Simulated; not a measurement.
# λ, α²F and ρ(T) of TePd (P6_3/mmc), part 3 of 5

The plan: relax TePd (P6_3/mmc), check its phonons, and, if the lattice is stable, compute its Eliashberg function and ρ(T).

DFT PBEsol, scalar-relativistic, plane waves, PAW.

So far. Step 4 (Lattice stability: q 2×2×2, k 4×4×4): Among the solved wavevectors the lowest mode, translations apart, is -33.5 cm⁻¹, imaginary. Step 5 (Phonons by linear response: q 3×3×2, k 6×6×4): Among the solved wavevectors the lowest mode, translations apart, is 28.9 cm⁻¹, so these are real on this k mesh. This mesh lacks the wavevector at which the coarser one was unstable. The relaxed cell has a = 4.157, c = 5.612 Å (conventional setting).

### 6. Coupling and resistivity: q 3×3×2, k 6×6×4, scattering 12×12×8

Phonons, couplings and the Boltzmann equation in one run.

Contents of input.yaml:

```yaml
crystal:
  lattice:
    - [4.1573515881, 0.0, 0.0]
    - [-2.078675794, 3.6003720878, 0.0]
    - [0.0, 0.0, 5.6121897228]
  atoms:
    - { symbol: Te, position: [0.3333333333, 0.6666666667, 0.25] }
    - { symbol: Te, position: [0.6666666667, 0.3333333333, 0.75] }
    - { symbol: Pd, position: [0.0, 0.0, 0.0] }
    - { symbol: Pd, position: [0.0, 0.0, 0.5] }
kpoints:
  mp_grid: { grid: [6, 6, 4] }
hamiltonian:
  xc: pbesol
scf:
  occupations: { method: methfessel_paxton, width: 0.2 }
output:
  eigenvalues: true
phonons:
  method: dfpt
  qmesh: [3, 3, 2]
  temperatures: { t_max: 1000, t_step: 50 }
  qpath:
    path:
      - [[0.0, 0.0, 0.0], [0.5, 0.0, 0.0], [0.33333333, 0.33333333, 0.0], [0.0, 0.0, 0.0], [0.0, 0.0, 0.5], [0.5, 0.0, 0.5], [0.33333333, 0.33333333, 0.5], [0.0, 0.0, 0.5]]
      - [[0.5, 0.0, 0.5], [0.5, 0.0, 0.0]]
      - [[0.33333333, 0.33333333, 0.5], [0.33333333, 0.33333333, 0.0]]
    npoints: 10
  electrical_resistivity:
    mesh: [12, 12, 8]
    temperatures: [20.0, 50.0, 80.0, 100.0, 150.0, 200.0, 273.0, 300.0, 400.0, 500.0, 600.0, 800.0]
  superconductivity: { mesh: [12, 12, 8] }
```

Run with:

```bash
dft run input.yaml --threads 8 --pin off --max-ram 16384MiB --backend cpu --events-out ev --progress --plain --runs-dir out
```

Numbers of over 12 decimals in the logs are rounded to 6 here.

Log:

```text
[...]
Crystal: 4 atoms, lattice volume = 84.003 Å³
Basis set: ecut = 420 eV, 1633 PW (Γ), exchange–correlation on 60×60×80 points (8 copies of the dense FFT grid, shifted against one another)
Bands: 41, of which v1, the nominal top of the filled ones, is band 34 counted from 1 (33 counted from 0)
Symmetry: 24 space group operations
k-points: 21 of 144
[...]
SCF iter   1: F=—  HF=-27617.833471 eV  |F-HF|=—  |Δ(HF+E_count)|=         —  Δρ=9.64e-3  dr2=9.09e-2  ethr=1.77e-3  ⟨swp⟩=6.7  Hψ=3421  notcnv=0
[...]
SCF iter   9: F=-27617.814617 eV  HF=-27617.814617 eV  |F-HF|=7.28e-12  |Δ(HF+E_count)|=  9.46e-11  S|Δr|=    0.00e0  Δρ=8.71e-8  dr2=3.08e-12  ethr=1.00e-12  ⟨swp⟩=11.1  Hψ=4475  notcnv=0
SCF 1 converged in 9 iterations: F = -27617.814617 eV  dr2 = 3.08e-12
[...]
SCF iter   3: F=-27617.814617 eV  HF=-27617.814617 eV  |F-HF|=3.64e-12  |Δ(HF+E_count)|=  1.82e-11  S|Δr|=    0.00e0  Δρ=1.36e-7  dr2=3.75e-12  ethr=1.00e-12  ⟨swp⟩=4.2  Hψ=2701  notcnv=0
SCF 2 converged in 3 iterations: F = -27617.814617 eV  dr2 = 3.75e-12
[...]
SCF iter   1: F=—  HF=-27617.833471 eV  |F-HF|=—  |Δ(HF+E_count)|=         —  Δρ=9.64e-3  dr2=9.09e-2  ethr=1.77e-3  ⟨swp⟩=6.7  Hψ=3421  notcnv=0
[...]
SCF iter   9: F=-27617.814617 eV  HF=-27617.814617 eV  |F-HF|=7.28e-12  |Δ(HF+E_count)|=  9.46e-11  S|Δr|=    0.00e0  Δρ=8.65e-8  dr2=2.95e-12  ethr=1.00e-12  ⟨swp⟩=3.3  Hψ=2093  notcnv=0
SCF 3 converged in 9 iterations: F = -27617.814617 eV  dr2 = 2.95e-12
[...]
SCF converged after 9 iterations
[...]
Free energy (F): -27617.814617 eV
[...]
Internal energy: -27617.796633 eV  (E = F + TS)
E sigma→0 (E₀):  -27617.810121 eV
Entropy (-TS):   -0.017984 eV (-4.496 meV/atom)
Fermi energy:    14.911310 eV
[...]
--- Band table (eV; the first three rows and the last of 21) ---
  k-point 0: bands = [... 30 lower, 13.8542, 13.8542, 14.7699, 15.5184, 16.7593, 16.7593, 17.2066, 18.2951, ... 3 higher]
  k-point 1: bands = [... 30 lower, 13.9738, 14.2483, 14.7055, 14.7055, 16.5459, 16.5459, 18.0130, 19.3041, ... 3 higher]
  k-point 2: bands = [... 30 lower, 13.1078, 13.1078, 15.8377, 15.8377, 15.8377, 15.8377, 19.4485, 19.4485, ... 3 higher]
  k-point 20: bands = [... 30 lower, 12.6231, 12.6231, 12.9869, 12.9869, 17.1283, 17.1283, 20.3485, 20.3485, ... 3 higher]
[...]
ASR residual: 1.026e-4 → 0.000e0 eV/Å²; symmetrization residual: 6.285e-7 eV/Å²
  ASR residual per site (eV/Å²): 6.05e-5 6.05e-5 1.03e-4 1.03e-4
[...]
--- Phonons (arbitrary-q DFPT): 6 irreducible q on the 3×3×2 mesh ---
[...]
interpolated dispersion: 93 rows × 12 modes
[...]
--- Electrical resistivity: potentials and phonons of a 3×3×2 supercell ---
  scattering by harmonic phonons alone, with no dipole-dipole term; scattering by other electrons, impurities, surfaces and spin disorder is left out, and so is spin–orbit coupling
  the resistivity is that of a variational response, whose dependence on the energy is improved iteratively
  at the Fermi level of each mesh (of a tensor a third of its trace):
           mesh   spin    states/(eV spin)  plasma energy (eV)         λ      λ_tr    ħω_log (meV)
        12×12×8                     1.6833              5.6158    0.9118    0.9746           9.756
          6×6×4                     0.9828              5.2859    0.5383    0.5787           9.628
  resistivity on the deck's mesh, µΩ·cm:
     T (K)       trace/3  mesh converged            xx            yy            zz    lowest order   relaxation time
     20.00     2.9083e-1              no     3.3674e-1     3.3674e-1     1.9901e-1       4.3954e-1         2.9085e-1
     50.00      3.2841e0              no      3.7869e0      3.7869e0      2.2783e0        3.6645e0          3.2023e0
     80.00      6.8657e0              no      7.8748e0      7.8748e0      4.8476e0        7.1995e0          6.6352e0
    100.00      8.9721e0              no      1.0272e1      1.0272e1      6.3718e0        9.3392e0          8.6452e0
    150.00      1.3509e1              no      1.5430e1      1.5430e1      9.6693e0        1.4117e1          1.2959e1
    200.00      1.7517e1              no      1.9980e1      1.9980e1      1.2591e1        1.8415e1          1.6757e1
    273.00      2.2971e1              no      2.6171e1      2.6171e1      1.6572e1        2.4254e1          2.1916e1
    300.00      2.4927e1              no      2.8390e1      2.8390e1      1.8001e1        2.6334e1          2.3764e1
    400.00      3.1988e1              no      3.6400e1      3.6400e1      2.3165e1        3.3807e1          3.0434e1
    500.00      3.8891e1              no      4.4227e1      4.4227e1      2.8220e1        4.1046e1          3.6952e1
    600.00      4.5697e1              no      5.1940e1      5.1940e1      3.3212e1        4.8145e1          4.3379e1
    800.00      5.9160e1              no      6.7188e1      6.7188e1      4.3105e1        6.2098e1          5.6096e1
  mean free path at 20 K (of a tensor a third of its trace): 636 nm by what each carries, 441 by the Fermi surface alone
  Hall coefficient in a weak field at 20 K (a third of the trace): -4.542e-11 m³/C (how far it moves between the two finest meshes is not known); by each state's relaxation time: -3.054e-11 m³/C; by a constant relaxation time: 5.263e-11 m³/C
[...]
the resistivity times a path that all electrons share, by the Fermi surface of the deck's mesh alone (a third of the trace): 1.289e-15 Ω·m²
  not converged in the mesh (λ; λ_tr; the resistivity at 20 K by 39.51 %; the resistivity at 50 K by 35.82 %; the resistivity at 80 K by 31.88 %; the resistivity at 100 K by 29.23 %; the resistivity at 150 K by 23.52 %; the resistivity at 200 K by 19.16 %; the resistivity at 273 K by 17.24 %; the resistivity at 300 K by 19.06 %; the resistivity at 400 K by 24.28 %; the resistivity at 500 K by 27.87 %; the resistivity [...]
  vibrations of 18 cells: unjudged by the run; compare a larger repeat
  the changes of the potential over all sites missed a rigid shift's by 0.00 % (the site terms' by 0.04 %)
  at the force constants' own smearing the fine mesh and the k-points of their solves give squared frequencies that differ by 49.7 % of the larger at the most, at (0, 0.3333, 0)
--- Superconductivity: potentials and phonons of a 3×3×2 supercell ---
           mesh         λ    ħω_log (meV)  μ* declared at (meV)
        12×12×8    0.9118           9.756               11.511
          6×6×4    0.5383           9.628               11.427
  λ by the species' shares of the modes' patterns: Te 0.4711, Pd 0.4406
  with the Fermi level up to 24.4 meV (the hardest mode) off, states and modes as they are: density of states 0.9653 to 2.0582 /eV of one spin and cell, λ 0.5361 to 1.1080
  transition temperature on the deck's mesh (K), isotropic and anisotropic, restricted to the Fermi surface (FSR) and over the full bandwidth (FBW), and the last with the density of states resolved in a narrower window:
        μ*   McMillan   Allen–Dynes      iso. FSR      iso. FBW    aniso. FSR    aniso. FBW  narrow window
      0.08      7.532         7.999         7.705         7.267         7.836         7.386          7.337
      0.10      6.783         7.165         6.787         6.464         6.922         6.590          6.545
      0.12      6.053         6.364         5.921         5.679         6.060         5.813          5.778
      0.13      5.696         5.977         5.508         5.294         5.649         5.432          5.405
      0.14      5.346         5.599         5.109         4.917         5.251         5.058          5.040
      0.16      4.667         4.870         4.356         4.186         4.500         4.332          4.336
      0.20      3.408         3.536         3.034         2.843         3.178         2.995          3.052
  isotope coefficients −∂ln Tc/∂ln M under μ* = 0.13, the force constants as they are, of the isotropic transitions restricted to the Fermi surface and over the full bandwidth: Te 0.212 and 0.194, Pd 0.225 and 0.206
  gaps at the Fermi level over the full bandwidth under μ* = 0.1, 1.648 K: 0.713 to 1.402 meV
[...]
not converged in the mesh (λ, the transition temperature): between neighbouring meshes, the two finest first, λ moves by 40.96 % and the anisotropic transition temperature over the full bandwidth at μ* = 0.13 by 79.29 %; converged means that the two finest part by at most 2.00 % and 5.00 %
  vibrations of 18 cells: unjudged by the run; compare a larger repeat
[...]
```

The job ended after 6.4 min (8 threads of Arm Neoverse V2, shared host; peak memory 6.8 GiB).

Numbers from this step:

| Quantity | Value |
| --- | --- |
| resistivity at 300 K | 24.93 μΩ cm, mean of the axes |
| coupling constant λ | 0.9118 |
| density of states at the Fermi level | 1.683 states/eV a spin and cell |
| log mean phonon energy ħω_log | 9.756 meV |
| transport coupling constant λ_tr | 0.9616, 0.9616, 1.001 (xx, yy, zz) |
| Drude plasma energy | 5.078, 5.078, 6.561 eV (xx, yy, zz) |
| resistivity times mean free path | 15.04, 15.04, 8.585 × 10⁻¹⁶ Ω m² (xx, yy, zz) |
| second-moment phonon energy ħω₂ | 11.51 meV |

Some points of the scattering mesh along the symmetry lines, up to three branches each (those of largest λ), at most 39 rows; the frequencies are those of the scattering step, which can differ from the solved and plainly interpolated ones; single rows converge slowly. Mode couplings:

```csv
q1,q2,q3,branch,ħω (meV),λ_q,half width (meV)
0.3333,0.3333,0,4,10.76,0.605,0.37
0.3333,0.3333,0,5,10.76,0.605,0.37
0.3333,0.3333,0,9,15.12,0.593,0.717
0,0,0.375,1,4.69,0.0359,0.00418
0,0,0.375,2,4.69,0.0359,0.00418
0,0,0.375,3,7.61,0.0271,0.00829
0.4167,0.1667,0.5,1,7.19,0.232,0.0634
0.4167,0.1667,0.5,2,7.19,0.232,0.0634
0.4167,0.1667,0.5,5,12.96,0.0816,0.0725
0.5,0,0.375,2,8.15,0.787,0.277
0.5,0,0.375,3,8.93,0.28,0.118
0.5,0,0.375,8,15.27,0.2,0.247
0.3333,0.3333,0,4,10.76,0.605,0.37
0.3333,0.3333,0,5,10.76,0.605,0.37
0.3333,0.3333,0,9,15.12,0.593,0.717
```

The run reports squared frequencies that differ by up to 50 % between the solve mesh and the fine mesh. By its own test the run is not converged in the mesh. λ = 0.912 and 24.9 μΩ cm at 300 K. The run's own test puts 19 % between its two finest meshes on the component of the resistivity at 300 K that moves most, so it is not converged. By the run's own test λ moves by 41 % between its two finest scattering meshes. A coarser mesh gave an imaginary mode at a wavevector that this mesh lacks.

(Part 3 of 5 ends here.)

[Logs are printed without paths, hosts, clocks, repeated set-up lines and the standing remarks that a program may print on its own settings, such as how far it seeks lower states.]

[Hosts, paths, dates, database ids (printed as entryN), source tags and the programs' standing remarks are cut or masked in the printed files.]
